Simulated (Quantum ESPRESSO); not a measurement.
# 1T-HfS2, 1 layer, stepped through biaxial strain, part 5 of 6

What law, if any, do the results for 1T-HfS2, 1 layer follow against biaxial strain?

Quantum ESPRESSO 7.5; plane-wave DFT, PBE, GBRV ultrasoft pseudopotentials.

So far. Step 6 (Bands along a path, -4 %): Along this path the valence top lies at Γ and the conduction bottom at M. Step 7 (Relaxation with pw.x, -3 %): The relaxation lowers the energy by 11 meV an atom.

### 9. Relaxing the ions, 3 %

m7.relax.in

```
&control
  prefix = 'm7.relax'
  outdir = './out'
  pseudo_dir = './pseudo'
  nstep = 40
  forc_conv_thr = 0.0003
  calculation = 'relax'
  tstress = .true.
/
&system
  ibrav = 0
  nat = 3
  ntyp = 2
  ecutwfc = 50
  ecutrho = 250
  occupations = 'smearing'
  smearing = 'fd'
  degauss = 0.002
/
&electrons
  conv_thr = 1e-09
  mixing_beta = 0.4
  electron_maxstep = 120
  mixing_mode = 'plain'
/
&ions
/
ATOMIC_SPECIES
  S   32.0600  s_pbe_v1.4.uspp.F.UPF
  Hf  178.4900  hf_pbe_v1.uspp.F.UPF
CELL_PARAMETERS angstrom
  3.76339512010000 0.00000000000000 0.00000000000000
  -1.88169756005000 3.25919577838000 0.00000000000000
  0.00000000000000 0.00000000000000 18.21215919100000
ATOMIC_POSITIONS crystal
  S   0.666666666700 0.333333333300 0.420761194600
  Hf  0.000000000000 0.000000000000 0.500000000000
  S   0.333333333300 0.666666666700 0.579238805400
K_POINTS automatic
  12 12 1 0 0 0
```

Command:

```
$ OMP_NUM_THREADS=1 mpirun -n 4 pw.x -nk 4 -in m7.relax.in > m7.relax.out
```

Output:

```text
[banner, memory and clock lines left out]
Program PWSCF v.7.5 starts
[...]
Message from routine setup:
[...]
number of electrons       =        24.00
     number of Kohn-Sham states=           16
     kinetic-energy cutoff     =      50.0000  Ry
     charge density cutoff     =     250.0000  Ry
[...]
number of k points=    19  Fermi-Dirac smearing, width (Ry)=  0.0020
[...]
Dense  grid:   100427 G-vectors     FFT dimensions: (  36,  36, 180)
[...]
negative rho (up, down):  1.160E-01 0.000E+00
     Starting wfcs are   21 randomized atomic wfcs
[...]
negative rho (up, down):  1.128E-01 0.000E+00
[...]
estimated scf accuracy    <       1.15691593 Ry
[...]
negative rho (up, down):  1.126E-01 0.000E+00
[...]
estimated scf accuracy    <       0.21730451 Ry
[...]
negative rho (up, down):  1.134E-01 0.000E+00
[...]
estimated scf accuracy    <       0.02412669 Ry
[...]
negative rho (up, down):  1.144E-01 0.000E+00
[...]
estimated scf accuracy    <       0.00717157 Ry
[...]
negative rho (up, down):  1.146E-01 0.000E+00
[...]
estimated scf accuracy    <       0.00467151 Ry
[...]
negative rho (up, down):  1.149E-01 0.000E+00
[...]
estimated scf accuracy    <       0.00088112 Ry
[...]
negative rho (up, down):  1.149E-01 0.000E+00
[...]
estimated scf accuracy    <       0.00000867 Ry
[...]
negative rho (up, down):  1.149E-01 0.000E+00
[...]
estimated scf accuracy    <       0.00000187 Ry
[...]
negative rho (up, down):  1.149E-01 0.000E+00
[...]
estimated scf accuracy    <       0.00000049 Ry
[...]
negative rho (up, down):  1.149E-01 0.000E+00
[...]
estimated scf accuracy    <       0.00000005 Ry
[...]
negative rho (up, down):  1.149E-01 0.000E+00
[...]
estimated scf accuracy    <          4.8E-09 Ry
[...]
negative rho (up, down):  1.149E-01 0.000E+00
[...]
the Fermi energy is    -1.7569 ev
!    total energy              =    -207.50502104 Ry
     estimated scf accuracy    <          5.6E-11 Ry
     smearing contrib. (-TS)   =      -0.00000000 Ry
     internal energy E=F+TS    =    -207.50502104 Ry
[...]
one-electron contribution =    -604.84735662 Ry
     hartree contribution      =     301.78454130 Ry
     xc contribution           =     -92.49787576 Ry
     ewald contribution        =     188.05567004 Ry
     convergence has been achieved in  12 iterations
     negative rho (up, down):  1.149E-01 0.000E+00
[...]
Total force =     0.028981     Total SCF correction =     0.000004
[...]
negative rho (up, down):  1.149E-01 0.000E+00
[...]
negative rho (up, down):  1.149E-01 0.000E+00
[...]
negative rho (up, down):  1.149E-01 0.000E+00
[...]
estimated scf accuracy    <       0.00005844 Ry
[...]
negative rho (up, down):  1.149E-01 0.000E+00
[...]
estimated scf accuracy    <       0.00001295 Ry
[...]
negative rho (up, down):  1.149E-01 0.000E+00
[...]
estimated scf accuracy    <       0.00000109 Ry
[...]
negative rho (up, down):  1.149E-01 0.000E+00
[...]
estimated scf accuracy    <       0.00000075 Ry
[...]
negative rho (up, down):  1.149E-01 0.000E+00
[...]
estimated scf accuracy    <       0.00000006 Ry
[...]
negative rho (up, down):  1.149E-01 0.000E+00
[...]
estimated scf accuracy    <          4.4E-09 Ry
[...]
negative rho (up, down):  1.149E-01 0.000E+00
[...]
the Fermi energy is    -1.5318 ev
!    total energy              =    -207.50577426 Ry
     estimated scf accuracy    <          1.2E-10 Ry
     smearing contrib. (-TS)   =      -0.00000000 Ry
     internal energy E=F+TS    =    -207.50577426 Ry
[...]
one-electron contribution =    -606.57643376 Ry
     hartree contribution      =     302.65612636 Ry
     xc contribution           =     -92.50984091 Ry
     ewald contribution        =     188.92437405 Ry
     convergence has been achieved in   7 iterations
     negative rho (up, down):  1.149E-01 0.000E+00
[...]
Total force =     0.022986     Total SCF correction =     0.000027
[...]
negative rho (up, down):  1.149E-01 0.000E+00
[...]
negative rho (up, down):  1.149E-01 0.000E+00
[...]
negative rho (up, down):  1.149E-01 0.000E+00
[...]
estimated scf accuracy    <       0.00007141 Ry
[...]
negative rho (up, down):  1.149E-01 0.000E+00
[...]
estimated scf accuracy    <       0.00001617 Ry
[...]
negative rho (up, down):  1.149E-01 0.000E+00
[...]
estimated scf accuracy    <       0.00000133 Ry
[...]
negative rho (up, down):  1.149E-01 0.000E+00
[...]
estimated scf accuracy    <       0.00000101 Ry
[...]
negative rho (up, down):  1.149E-01 0.000E+00
[...]
estimated scf accuracy    <       0.00000006 Ry
[...]
negative rho (up, down):  1.149E-01 0.000E+00
[...]
estimated scf accuracy    <          3.5E-09 Ry
[...]
negative rho (up, down):  1.149E-01 0.000E+00
[...]
estimated scf accuracy    <          1.3E-10 Ry
[...]
negative rho (up, down):  1.149E-01 0.000E+00
[...]
estimated scf accuracy    <          1.1E-10 Ry
[...]
negative rho (up, down):  1.149E-01 0.000E+00
[...]
the Fermi energy is    -1.4842 ev
!    total energy              =    -207.50640096 Ry
     estimated scf accuracy    <          3.6E-12 Ry
     smearing contrib. (-TS)   =      -0.00000000 Ry
     internal energy E=F+TS    =    -207.50640096 Ry
[...]
one-electron contribution =    -608.47678137 Ry
     hartree contribution      =     303.61411027 Ry
     xc contribution           =     -92.52306517 Ry
     ewald contribution        =     189.87933532 Ry
     convergence has been achieved in   9 iterations
     negative rho (up, down):  1.149E-01 0.000E+00
[...]
Total force =     0.016321     Total SCF correction =     0.000003
[...]
negative rho (up, down):  1.149E-01 0.000E+00
[...]
negative rho (up, down):  1.149E-01 0.000E+00
[...]
negative rho (up, down):  1.148E-01 0.000E+00
[...]
estimated scf accuracy    <       0.00016925 Ry
[...]
negative rho (up, down):  1.148E-01 0.000E+00
[...]
estimated scf accuracy    <       0.00004259 Ry
[...]
negative rho (up, down):  1.148E-01 0.000E+00
[...]
estimated scf accuracy    <       0.00000324 Ry
[...]
negative rho (up, down):  1.148E-01 0.000E+00
[...]
estimated scf accuracy    <       0.00000295 Ry
[...]
negative rho (up, down):  1.148E-01 0.000E+00
[...]
estimated scf accuracy    <       0.00000013 Ry
[...]
negative rho (up, down):  1.148E-01 0.000E+00
[...]
estimated scf accuracy    <          2.5E-09 Ry
[...]
negative rho (up, down):  1.148E-01 0.000E+00
[...]
estimated scf accuracy    <          7.0E-10 Ry
[...]
negative rho (up, down):  1.148E-01 0.000E+00
[...]
estimated scf accuracy    <          9.9E-10 Ry
[...]
negative rho (up, down):  1.148E-01 0.000E+00
[...]
estimated scf accuracy    <          1.3E-10 Ry
[...]
negative rho (up, down):  1.148E-01 0.000E+00
[...]
the Fermi energy is    -1.4122 ev
!    total energy              =    -207.50694010 Ry
     estimated scf accuracy    <          5.3E-12 Ry
     smearing contrib. (-TS)   =      -0.00000000 Ry
     internal energy E=F+TS    =    -207.50694010 Ry
[...]
one-electron contribution =    -611.32457810 Ry
     hartree contribution      =     305.05022979 Ry
     xc contribution           =     -92.54303433 Ry
     ewald contribution        =     191.31044255 Ry
     convergence has been achieved in  10 iterations
     negative rho (up, down):  1.148E-01 0.000E+00
[...]
Total force =     0.006205     Total SCF correction =     0.000006
[...]
negative rho (up, down):  1.148E-01 0.000E+00
[...]
negative rho (up, down):  1.148E-01 0.000E+00
[...]
negative rho (up, down):  1.148E-01 0.000E+00
[...]
estimated scf accuracy    <       0.00006044 Ry
[...]
negative rho (up, down):  1.148E-01 0.000E+00
[...]
estimated scf accuracy    <       0.00001154 Ry
[...]
negative rho (up, down):  1.148E-01 0.000E+00
[...]
estimated scf accuracy    <       0.00000105 Ry
[...]
negative rho (up, down):  1.148E-01 0.000E+00
[...]
estimated scf accuracy    <       0.00000064 Ry
[...]
negative rho (up, down):  1.148E-01 0.000E+00
[...]
estimated scf accuracy    <       0.00000006 Ry
[...]
negative rho (up, down):  1.148E-01 0.000E+00
[...]
estimated scf accuracy    <          4.3E-09 Ry
[...]
negative rho (up, down):  1.148E-01 0.000E+00
[...]
estimated scf accuracy    <          1.1E-10 Ry
[...]
negative rho (up, down):  1.148E-01 0.000E+00
[...]
the Fermi energy is    -1.9053 ev
!    total energy              =    -207.50703036 Ry
     estimated scf accuracy    <          1.2E-11 Ry
     smearing contrib. (-TS)   =      -0.00000000 Ry
     internal energy E=F+TS    =    -207.50703036 Ry
[...]
one-electron contribution =    -613.06962758 Ry
     hartree contribution      =     305.93049917 Ry
     xc contribution           =     -92.55536044 Ry
     ewald contribution        =     192.18745849 Ry
     convergence has been achieved in   8 iterations
     negative rho (up, down):  1.148E-01 0.000E+00
[...]
Total force =     0.000060     Total SCF correction =     0.000007
[...]
negative rho (up, down):  1.148E-01 0.000E+00
[...]
```

It took 1.7 min on 4 MPI ranks of Intel Xeon Platinum 8375C at 2.90GHz (Ice Lake), shared host; peak memory 1.1 GiB; 6.9 min of CPU time.

The steps of the relaxation:

```
step  energy less that of the first step (eV)  largest force (eV/Å)
   1                                   0.0000                0.5269
   2                                  -0.0102                0.4179
   3                                  -0.0188                0.2967
   4                                  -0.0261                0.1128
   5                                  -0.0273                0.0011
```

The atoms that moved most (Å):

```
atom     dx     dy      dz  length
  S1  0.000  0.000   0.052   0.052
  S3  0.000  0.000  -0.052   0.052
```

Final coordinates:

```
CELL_PARAMETERS angstrom
3.76340 0.00000 0.00000
-1.88170 3.25920 0.00000
0.00000 0.00000 18.21216
ATOMIC_POSITIONS crystal
S 0.66667 0.33333 0.42360
Hf 0.00000 0.00000 0.50000
S 0.33333 0.66667 0.57640
```

The relaxation lowers the energy by 9 meV an atom.

This step gave:

- free energy: -2823.2770 eV
- Fermi energy: -1.905 eV

### 10. Self-consistent run, 3 %

m7.scf.in

```
&control
  prefix = 'm7.scf'
  outdir = './out'
  pseudo_dir = './pseudo'
  calculation = 'scf'
  tprnfor = .true.
/
&system
  ibrav = 0
  nat = 3
  ntyp = 2
  ecutwfc = 40
  ecutrho = 200
  occupations = 'smearing'
  smearing = 'fd'
  degauss = 0.002
  nbnd = 16
/
&electrons
  conv_thr = 1e-09
  mixing_beta = 0.4
  electron_maxstep = 120
  mixing_mode = 'plain'
/
ATOMIC_SPECIES
  S   32.0600  s_pbe_v1.4.uspp.F.UPF
  Hf  178.4900  hf_pbe_v1.uspp.F.UPF
CELL_PARAMETERS angstrom
  3.76339512010000 0.00000000000000 0.00000000000000
  -1.88169756005000 3.25919577838000 0.00000000000000
  0.00000000000000 0.00000000000000 18.21215919100000
ATOMIC_POSITIONS crystal
  S   0.666666666700 0.333333333300 0.423596771100
  Hf  0.000000000000 0.000000000000 0.500000000000
  S   0.333333333300 0.666666666700 0.576403228900
K_POINTS automatic
  12 12 1 0 0 0
```

Command:

```
$ OMP_NUM_THREADS=1 mpirun -n 4 pw.x -nk 4 -in m7.scf.in > m7.scf.out
```

Output:

```text
[banner, memory and clock lines left out]
Program PWSCF v.7.5 starts
[...]
Message from routine setup:
[...]
number of electrons       =        24.00
     number of Kohn-Sham states=           16
     kinetic-energy cutoff     =      40.0000  Ry
     charge density cutoff     =     200.0000  Ry
[...]
number of k points=    19  Fermi-Dirac smearing, width (Ry)=  0.0020
[...]
Dense  grid:    71849 G-vectors     FFT dimensions: (  36,  36, 160)
[...]
negative rho (up, down):  1.169E-01 0.000E+00
     Starting wfcs are   21 randomized atomic wfcs
[...]
negative rho (up, down):  1.127E-01 0.000E+00
[...]
estimated scf accuracy    <       1.16679300 Ry
[...]
negative rho (up, down):  1.121E-01 0.000E+00
[...]
estimated scf accuracy    <       0.20350438 Ry
[...]
negative rho (up, down):  1.128E-01 0.000E+00
[...]
estimated scf accuracy    <       0.02201173 Ry
[...]
negative rho (up, down):  1.137E-01 0.000E+00
[...]
estimated scf accuracy    <       0.00598116 Ry
[...]
negative rho (up, down):  1.137E-01 0.000E+00
[...]
estimated scf accuracy    <       0.00298889 Ry
[...]
negative rho (up, down):  1.140E-01 0.000E+00
[...]
estimated scf accuracy    <       0.00082299 Ry
[...]
negative rho (up, down):  1.140E-01 0.000E+00
[...]
estimated scf accuracy    <       0.00000573 Ry
[...]
negative rho (up, down):  1.140E-01 0.000E+00
[...]
estimated scf accuracy    <       0.00000307 Ry
[...]
negative rho (up, down):  1.140E-01 0.000E+00
[...]
estimated scf accuracy    <       0.00000019 Ry
[...]
negative rho (up, down):  1.140E-01 0.000E+00
[...]
estimated scf accuracy    <       0.00000007 Ry
[...]
negative rho (up, down):  1.140E-01 0.000E+00
[...]
estimated scf accuracy    <          2.5E-09 Ry
[...]
negative rho (up, down):  1.140E-01 0.000E+00
[...]
the Fermi energy is    -1.6674 ev
!    total energy              =    -207.50646525 Ry
     estimated scf accuracy    <          1.2E-10 Ry
     smearing contrib. (-TS)   =      -0.00000000 Ry
     internal energy E=F+TS    =    -207.50646525 Ry
[...]
one-electron contribution =    -613.05367267 Ry
     hartree contribution      =     305.91810280 Ry
     xc contribution           =     -92.55835383 Ry
     ewald contribution        =     192.18745845 Ry
     convergence has been achieved in  12 iterations
     negative rho (up, down):  1.140E-01 0.000E+00
[...]
Total force =     0.000088     Total SCF correction =     0.000003
[...]
```

Run time: 18 s. Hardware: 4 MPI ranks; peak memory 0.81 GiB; 72 s of CPU time.

This step gave:

```
free energy                          : -2823.2693 eV
Fermi energy                         : -1.667 eV
valence top, on the run's zero       : -2.513 eV
conduction bottom, on the run's zero : -0.8356 eV
gap by band count                    : 1.678 eV
```

(Part 5 of 6 ends here.)

[Logs are printed without paths, hosts, clocks, repeated set-up lines and the standing remarks that a program may print on its own settings, such as how far it seeks lower states.]

[Hosts, paths, dates, database ids (printed as entryN), source tags and the programs' standing remarks are cut or masked in the printed files.]

[Maps of the electrostatic potential energy from the unnamed code leave out the sawtooth potential of an applied field or a dipole correction, so their vacuum need not be flat; planar profiles and work functions include it.]
